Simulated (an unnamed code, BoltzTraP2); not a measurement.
# Carriers in Ba2SeS (invented, CuAu-ordered zincblende type), part 2 of 4

How do electrons and holes move in Ba2SeS (invented, CuAu-ordered zincblende type)? Find the band edges, their curvature and the transport coefficients against doping.

unnamed code; DFT PBE, scalar-relativistic, plane waves, PAW.

So far, gap on the ground-state mesh (eV): step 2 (a first look on a coarse mesh) 2.42; step 3 (relaxing cell and atoms, k-mesh 6×6×4, smearing width 0.02 eV) 2.56. The relaxed cell has a = 5.076, c = 7.166 Å (conventional setting).

## (6) Bands over the whole zone

A mesh of 12×12×8 points at fixed density shows where the extrema lie and feeds the interpolation.

input.yaml

```yaml
crystal:
  lattice:
    - [5.0764506857, 0.0, 0.0]
    - [0.0, 5.0764506857, 0.0]
    - [0.0, 0.0, 7.1660513014]
  atoms:
    - { symbol: S, position: [0.0, 0.0, 0.0] }
    - { symbol: Se, position: [0.5, 0.5, 0.5] }
    - { symbol: Ba, position: [0.0, 0.5, 0.2381051615] }
    - { symbol: Ba, position: [0.5, 0.0, 0.7618948385] }
kpoints:
  mp_grid: { grid: [6, 6, 4] }
  band_path:
    path:
      - [[0.0, 0.0, 0.0], [0.0, 0.5, 0.0], [0.5, 0.5, 0.0], [0.0, 0.0, 0.0], [0.0, 0.0, 0.5], [0.0, 0.5, 0.5], [0.5, 0.5, 0.5], [0.0, 0.0, 0.5]]
      - [[0.0, 0.5, 0.0], [0.0, 0.5, 0.5]]
      - [[0.5, 0.5, 0.0], [0.5, 0.5, 0.5]]
    npoints: 8
hamiltonian:
  xc: pbe
scf:
  occupations: { method: gaussian, width: 0.01 }
  n_extra_bands: 10
output:
  eigenvalues: true
  boltztrap: { nscf_kmesh: [12, 12, 8] }
checkpoint:
  read: start.run
  write: ck
  compress: false
  write_wavefunctions: false
  write_every: 100000
```

The run is started by

```
$ dft run input.yaml --threads 2 --pin off --max-ram 5120MiB --backend cpu --events-out ev --progress --plain --runs-dir out
```

Numbers of over 12 decimals in the logs are rounded to 6 here.

The log of the run:

```text
Warning: checkpoint.read: basis.xc_grid differs: saved 2, current 1 (points along each axis for each point of the dense box; where the key is left out runs that use forces, runs that use the stress, dielectric runs by a finite field, finite-displacement phonons, runs of phonons.displacement_patterns under a GGA or a meta-GGA, phonons by method: dfpt, dielectric runs by the response, runs on support functions, runs on [...]
[...]
Crystal: 4 atoms, lattice volume = 184.672 Å³
Basis set: ecut = 420 eV, 3579 PW (Γ)
Bands: 31, of which v1, the nominal top of the filled ones, is band 21 counted from 1 (20 counted from 0)
Symmetry: 8 space group operations
[...]
k-points: 30 of 144 (time reversal used)
[...]
SCF iter   3: F=-18277.684669 eV  HF=-18277.684669 eV  |F-HF|=4.25e-9  |Δ(HF+E_count)|=   1.04e-8  Δρ=3.35e-7  dr2=3.94e-10  ethr=2.57e-12  ⟨swp⟩=2.0  Hψ=2726  notcnv=0
SCF 1 converged in 3 iterations: F = -18277.684669 eV  dr2 = 3.94e-10
[...]
NSCF: frozen V_eff on 75 k-points
[...]
SCF converged after 3 iterations
Free energy (F): -18277.684669 eV
[...]
Internal energy: -18277.684669 eV  (E = F + TS)
E sigma→0 (E₀):  -18277.684669 eV
Fermi energy:    4.574863 eV
[...]
--- Band table (eV; the first three rows and the last of 30) ---
  k-point 0: bands = [... 17 lower, 2.6125, 2.6426, 3.2828, 3.2828, 5.8530, 6.6425, 7.7028, 8.1461, ... 6 higher]
  k-point 1: bands = [... 17 lower, 2.6820, 2.6820, 3.1847, 3.1847, 6.3020, 6.6735, 7.7552, 8.0209, ... 6 higher]
  k-point 2: bands = [... 17 lower, 2.7956, 2.7956, 3.0434, 3.0434, 6.8899, 7.0404, 7.4415, 7.5840, ... 6 higher]
  k-point 29: bands = [... 17 lower, 2.8187, 2.8187, 3.2261, 3.2967, 6.5174, 6.6675, 7.4518, 7.4518, ... 6 higher]
```

Wall time 30 s (2 threads of Intel Xeon Platinum 8375C at 2.90GHz (Ice Lake), shared host); peak memory 0.72 GiB.

Numbers from this step:

```yaml
free_energy: -18277.6847 eV
energy_per_atom: -4569.4212 eV
```

The electronic bands at the labelled points (eV, zero at the Fermi level of the run; v1 is the highest filled band, c1 the lowest empty one):

| point | v4 | v3 | v2 | v1 | c1 | c2 | c3 | c4 |
| --- | --- | --- | --- | --- | --- | --- | --- | --- |
| Γ | -1.96 | -1.93 | -1.29 | -1.29 | 1.28 | 2.07 | 3.13 | 3.57 |
| halfway | -1.90 | -1.81 | -1.50 | -1.39 | 1.91 | 2.25 | 3.15 | 3.19 |
| X | -1.81 | -1.77 | -1.71 | -1.52 | 2.48 | 2.83 | 3.01 | 3.27 |
| halfway | -1.60 | -1.52 | -1.45 | -1.38 | 2.09 | 2.29 | 3.05 | 3.22 |
| M | -1.35 | -1.32 | -1.32 | -1.29 | 1.98 | 2.12 | 3.13 | 3.13 |
| halfway | -1.83 | -1.65 | -1.61 | -1.30 | 1.97 | 2.43 | 2.91 | 2.92 |
| Γ | -1.96 | -1.93 | -1.29 | -1.29 | 1.28 | 2.07 | 3.13 | 3.57 |
| halfway | -1.89 | -1.89 | -1.39 | -1.39 | 1.73 | 2.10 | 3.18 | 3.45 |
| Z | -1.78 | -1.78 | -1.53 | -1.53 | 2.31 | 2.47 | 2.87 | 3.01 |
| halfway | -1.80 | -1.78 | -1.64 | -1.55 | 2.68 | 2.75 | 3.05 | 3.19 |
| R | -1.83 | -1.70 | -1.68 | -1.56 | 2.81 | 3.23 | 3.60 | 3.68 |
| halfway | -1.76 | -1.67 | -1.56 | -1.49 | 2.28 | 2.54 | 3.13 | 3.16 |
| A | -1.76 | -1.76 | -1.35 | -1.28 | 1.94 | 2.09 | 2.88 | 2.88 |
| halfway | -1.78 | -1.68 | -1.66 | -1.62 | 2.53 | 2.81 | 3.11 | 3.12 |
| Z | -1.78 | -1.78 | -1.53 | -1.53 | 2.31 | 2.47 | 2.87 | 3.01 |
| jump to X | -1.81 | -1.77 | -1.71 | -1.52 | 2.48 | 2.83 | 3.01 | 3.27 |
| halfway | -1.82 | -1.73 | -1.69 | -1.54 | 2.62 | 2.99 | 3.27 | 3.49 |
| R | -1.83 | -1.70 | -1.68 | -1.56 | 2.81 | 3.23 | 3.60 | 3.68 |
| jump to M | -1.35 | -1.32 | -1.32 | -1.29 | 1.98 | 2.12 | 3.13 | 3.13 |
| halfway | -1.48 | -1.48 | -1.35 | -1.28 | 1.96 | 2.10 | 2.99 | 2.99 |
| A | -1.76 | -1.76 | -1.35 | -1.28 | 1.94 | 2.09 | 2.88 | 2.88 |

On this path the gap is indirect, 2.56 eV, with the valence top at A and the conduction bottom at Γ. The least direct gap is 2.57 eV.

## (7) Search between mesh points

An extremum need not lie on a mesh point. Small steps around each candidate give slope and curvature, and a Newton step moves towards the true extremum.

input.yaml, the sections that differ from step 6:

```yaml
kpoints:
  mp_grid: { grid: [6, 6, 4] }
output:
  eigenvalues: true
  eigenstates:
    kpoints:
      - [0.416666667, 0.416666667, 0.0]
      - [0.458333333, 0.416666667, 0.0]
      - [0.416666667, 0.458333333, 0.0]
      - [0.416666667, 0.416666667, 0.058817763]
      - [0.446129449, 0.446129449, 0.0]
      - [0.446129449, 0.387203884, 0.0]
      - [0.446129449, 0.416666667, 0.041590439]
      - [0.446129449, 0.416666667, -0.041590439]
      - [0.416666667, 0.446129449, 0.041590439]
      - [0.416666667, 0.446129449, -0.041590439]
      - [0.375, 0.416666667, 0.0]
      - [0.416666667, 0.375, 0.0]
      - [0.416666667, 0.416666667, -0.058817763]
      - [0.387203884, 0.387203884, 0.0]
      - [0.387203884, 0.446129449, 0.0]
      - [0.387203884, 0.416666667, -0.041590439]
      - [0.387203884, 0.416666667, 0.041590439]
      - [0.416666667, 0.387203884, -0.041590439]
      - [0.416666667, 0.387203884, 0.041590439]
# crystal, hamiltonian, scf, checkpoint: as in step 6
```

The log of the run:

```text
[...]
Crystal: 4 atoms, lattice volume = 184.672 Å³
Basis set: ecut = 420 eV, 3579 PW (Γ)
Bands: 31, of which v1, the nominal top of the filled ones, is band 21 counted from 1 (20 counted from 0)
Symmetry: 8 space group operations
[...]
k-points: 30 of 144 (time reversal used)
[...]
SCF iter   3: F=-18277.684669 eV  HF=-18277.684669 eV  |F-HF|=4.25e-9  |Δ(HF+E_count)|=   1.04e-8  Δρ=3.35e-7  dr2=3.94e-10  ethr=2.57e-12  ⟨swp⟩=2.0  Hψ=2726  notcnv=0
SCF 1 converged in 3 iterations: F = -18277.684669 eV  dr2 = 3.94e-10
[...]
SCF converged after 3 iterations
Free energy (F): -18277.684669 eV
[...]
Internal energy: -18277.684669 eV  (E = F + TS)
E sigma→0 (E₀):  -18277.684669 eV
Fermi energy:    4.574863 eV
[...]
--- Band table (eV; the first three rows and the last of 30) ---
  k-point 0: bands = [... 17 lower, 2.6125, 2.6426, 3.2828, 3.2828, 5.8530, 6.6425, 7.7028, 8.1461, ... 6 higher]
  k-point 1: bands = [... 17 lower, 2.6820, 2.6820, 3.1847, 3.1847, 6.3020, 6.6735, 7.7552, 8.0209, ... 6 higher]
  k-point 2: bands = [... 17 lower, 2.7956, 2.7956, 3.0434, 3.0434, 6.8899, 7.0404, 7.4415, 7.5840, ... 6 higher]
  k-point 29: bands = [... 17 lower, 2.8187, 2.8187, 3.2261, 3.2967, 6.5174, 6.6675, 7.4518, 7.4518, ... 6 higher]
```

Wall time 7.8 s (2 threads); peak memory 0.52 GiB; 15 s of CPU time.

## (8) Search between mesh points

input.yaml, the sections that differ from step 7:

```yaml
output:
  eigenvalues: true
  eigenstates:
    kpoints:
      - [0.399027037, 0.399027037, 0.0]
      - [0.412915926, 0.399027037, 0.0]
      - [0.399027037, 0.412915926, 0.0]
      - [0.399027037, 0.399027037, 0.019605921]
      - [0.408847965, 0.408847965, 0.0]
      - [0.408847965, 0.38920611, 0.0]
      - [0.408847965, 0.399027037, 0.01386348]
      - [0.408847965, 0.399027037, -0.01386348]
      - [0.399027037, 0.408847965, 0.01386348]
      - [0.399027037, 0.408847965, -0.01386348]
      - [0.385138148, 0.399027037, 0.0]
      - [0.399027037, 0.385138148, 0.0]
      - [0.399027037, 0.399027037, -0.019605921]
      - [0.38920611, 0.38920611, 0.0]
      - [0.38920611, 0.408847965, 0.0]
      - [0.38920611, 0.399027037, -0.01386348]
      - [0.38920611, 0.399027037, 0.01386348]
      - [0.399027037, 0.38920611, -0.01386348]
      - [0.399027037, 0.38920611, 0.01386348]
# crystal, kpoints, hamiltonian, scf, checkpoint: as in step 7
```

The log of the run:

```text
[...]
Crystal: 4 atoms, lattice volume = 184.672 Å³
Basis set: ecut = 420 eV, 3579 PW (Γ)
Bands: 31, of which v1, the nominal top of the filled ones, is band 21 counted from 1 (20 counted from 0)
Symmetry: 8 space group operations
[...]
k-points: 30 of 144 (time reversal used)
[...]
--- Band table (eV; the first three rows and the last of 30) ---
  k-point 0: bands = [... 17 lower, 2.6125, 2.6426, 3.2828, 3.2828, 5.8530, 6.6425, 7.7028, 8.1461, ... 6 higher]
  k-point 1: bands = [... 17 lower, 2.6820, 2.6820, 3.1847, 3.1847, 6.3020, 6.6735, 7.7552, 8.0209, ... 6 higher]
  k-point 2: bands = [... 17 lower, 2.7956, 2.7956, 3.0434, 3.0434, 6.8899, 7.0404, 7.4415, 7.5840, ... 6 higher]
  k-point 29: bands = [... 17 lower, 2.8187, 2.8187, 3.2261, 3.2967, 6.5174, 6.6675, 7.4518, 7.4518, ... 6 higher]
[key lines of the parts left out:]
SCF converged after 3 iterations
Free energy (F): -18277.684669 eV
Fermi energy:    4.574863 eV
```

Wall time 7.9 s (2 threads); peak memory 0.51 GiB; 15 s of CPU time.

## (9) Effective masses

Central differences along 13 directions give the curvature at each extremum. Two step lengths are used, which the caption names.

input.yaml, the sections that differ from step 8:

```yaml
output:
  eigenvalues: true
  eigenstates:
    kpoints:
      - [0.0, 0.0, 0.0]
      - [0.006463538, 0.0, 0.0]
      - [0.0, 0.006463538, 0.0]
      - [0.0, 0.0, 0.0091241]
      - [0.004570411, 0.004570411, 0.0]
      - [0.004570411, -0.004570411, 0.0]
      - [0.004570411, 0.0, 0.006451713]
      - [0.004570411, 0.0, -0.006451713]
      [... 257 more points cut here ...]
# crystal, kpoints, hamiltonian, scf, checkpoint: as in step 8
```

The log of the run:

```text
[...]
Crystal: 4 atoms, lattice volume = 184.672 Å³
Basis set: ecut = 420 eV, 3579 PW (Γ)
Bands: 31, of which v1, the nominal top of the filled ones, is band 21 counted from 1 (20 counted from 0)
Symmetry: 8 space group operations
[...]
k-points: 30 of 144 (time reversal used)
[...]
SCF iter   3: F=-18277.684669 eV  HF=-18277.684669 eV  |F-HF|=4.25e-9  |Δ(HF+E_count)|=   1.04e-8  Δρ=3.35e-7  dr2=3.94e-10  ethr=2.57e-12  ⟨swp⟩=2.0  Hψ=2726  notcnv=0
SCF 1 converged in 3 iterations: F = -18277.684669 eV  dr2 = 3.94e-10
[...]
SCF converged after 3 iterations
Free energy (F): -18277.684669 eV
[...]
Internal energy: -18277.684669 eV  (E = F + TS)
E sigma→0 (E₀):  -18277.684669 eV
Fermi energy:    4.574863 eV
[...]
--- Band table (eV; the first three rows and the last of 30) ---
  k-point 0: bands = [... 17 lower, 2.6125, 2.6426, 3.2828, 3.2828, 5.8530, 6.6425, 7.7028, 8.1461, ... 6 higher]
  k-point 1: bands = [... 17 lower, 2.6820, 2.6820, 3.1847, 3.1847, 6.3020, 6.6735, 7.7552, 8.0209, ... 6 higher]
  k-point 2: bands = [... 17 lower, 2.7956, 2.7956, 3.0434, 3.0434, 6.8899, 7.0404, 7.4415, 7.5840, ... 6 higher]
  k-point 29: bands = [... 17 lower, 2.8187, 2.8187, 3.2261, 3.2967, 6.5174, 6.6675, 7.4518, 7.4518, ... 6 higher]
```

Elapsed: 42 s, on 2 threads; peak memory 0.98 GiB.

Numbers from this step:

| Quantity | Value |
| --- | --- |
| gap | 2.556 eV |
| least direct gap at the extrema | 2.570 eV |

Principal masses from central differences at 0.008 and 0.03 1/Å; none where several bands meet, where no mass tensor could be fitted or where the gap at the point is too small for a parabola. Band extrema:

| band | point | k1 | k2 | k3 | valleys in the zone | degeneracy | E - E_VBM (eV) | direct gap there (eV) | m1 (m_e) | m2 (m_e) | m3 (m_e) | DOS mass of one valley (m_e) | conductivity mass (m_e) | non-parabolicity (1/eV) |
| --- | --- | --- | --- | --- | --- | --- | --- | --- | --- | --- | --- | --- | --- | --- |
| conduction | Γ | 0 | 0 | 0 | 1 | 1 | 2.556 | 2.57 | 0.373 | 0.389 | 0.389 | 0.384 | 0.384 | - |
| conduction | A | -0.5 | -0.5 | -0.5 | 1 | 1 | 3.221 | 3.221 | 1.23 | 1.23 | 9.6 | 2.45 | 1.74 | - |
| conduction | Γ-M 0.79 | 0.3944 | 0.3944 | 0 | 4 | 1 | 3.241 | 3.277 | 1.68 | 4.79 | 8.02 | 4.01 | 3.23 | - |
| valence | A | -0.5 | -0.5 | -0.5 | 1 | 1 | 0 | 3.221 | 1.38 | 1.38 | 26.2 | 3.69 | 2.02 | - |
| valence | Γ | 0 | 0 | 0 | 1 | 2 | -0.014 | 2.57 | - | - | - | - | - | - |

Cartesian directions of the cell. Directional masses, by row:

```
      band     point  branch from the edge  offset from the edge (eV)  m along 100 (m_e)  m along 010 (m_e)  m along 001 (m_e)  m along 110 (m_e)  m along 101 (m_e)  m along 011 (m_e)  m along 111 (m_e)
conduction         Γ                     1                          0              0.389              0.389              0.373              0.389              0.381              0.381              0.384
conduction         A                     1                          0               1.23               1.23               9.24               1.23               2.19               2.19               1.74
conduction  Γ-M 0.79                     1                          0               2.49               2.49               8.14                4.8               3.79               3.79               5.54
   valence         A                     1                          0               1.38               1.38               26.4               1.38               2.63               2.63               2.02
   valence         A                     2                     0.0706               1.28               1.28               52.1               1.28               2.49               2.49               1.89
   valence         Γ                     1                          0               3.09               3.09               1.67               19.7               2.17               2.17               4.28
   valence         Γ                     2                          0               1.54               1.54               1.67               1.09               1.61               1.61               1.23
```

The band alignment (eV, zero at the valence-band maximum):

|  | energy (eV) |
| --- | --- |
| conduction Γ | 2.56 |
| conduction A | 3.22 |
| conduction Γ-M 0.79 | 3.24 |
| valence A | 0.00 |
| valence A | -0.07 |
| valence Γ | -0.01 |
| valence Γ | -0.01 |

The refined gap is 2.556 eV, within a few meV of the value on the ground-state mesh. Spin–orbit coupling is left out, and with these heavy atoms it can move the edges and change the masses.

(Continued in part 3 of 4.)

[Launcher and loader lines and one remark on files are left out of these logs.]

[Logs are printed without paths, hosts, clocks, repeated set-up lines and the standing remarks that a program may print on its own settings, such as how far it seeks lower states.]

[Hosts, paths, dates, database ids (printed as entryN), source tags and the programs' standing remarks are cut or masked in the printed files.]
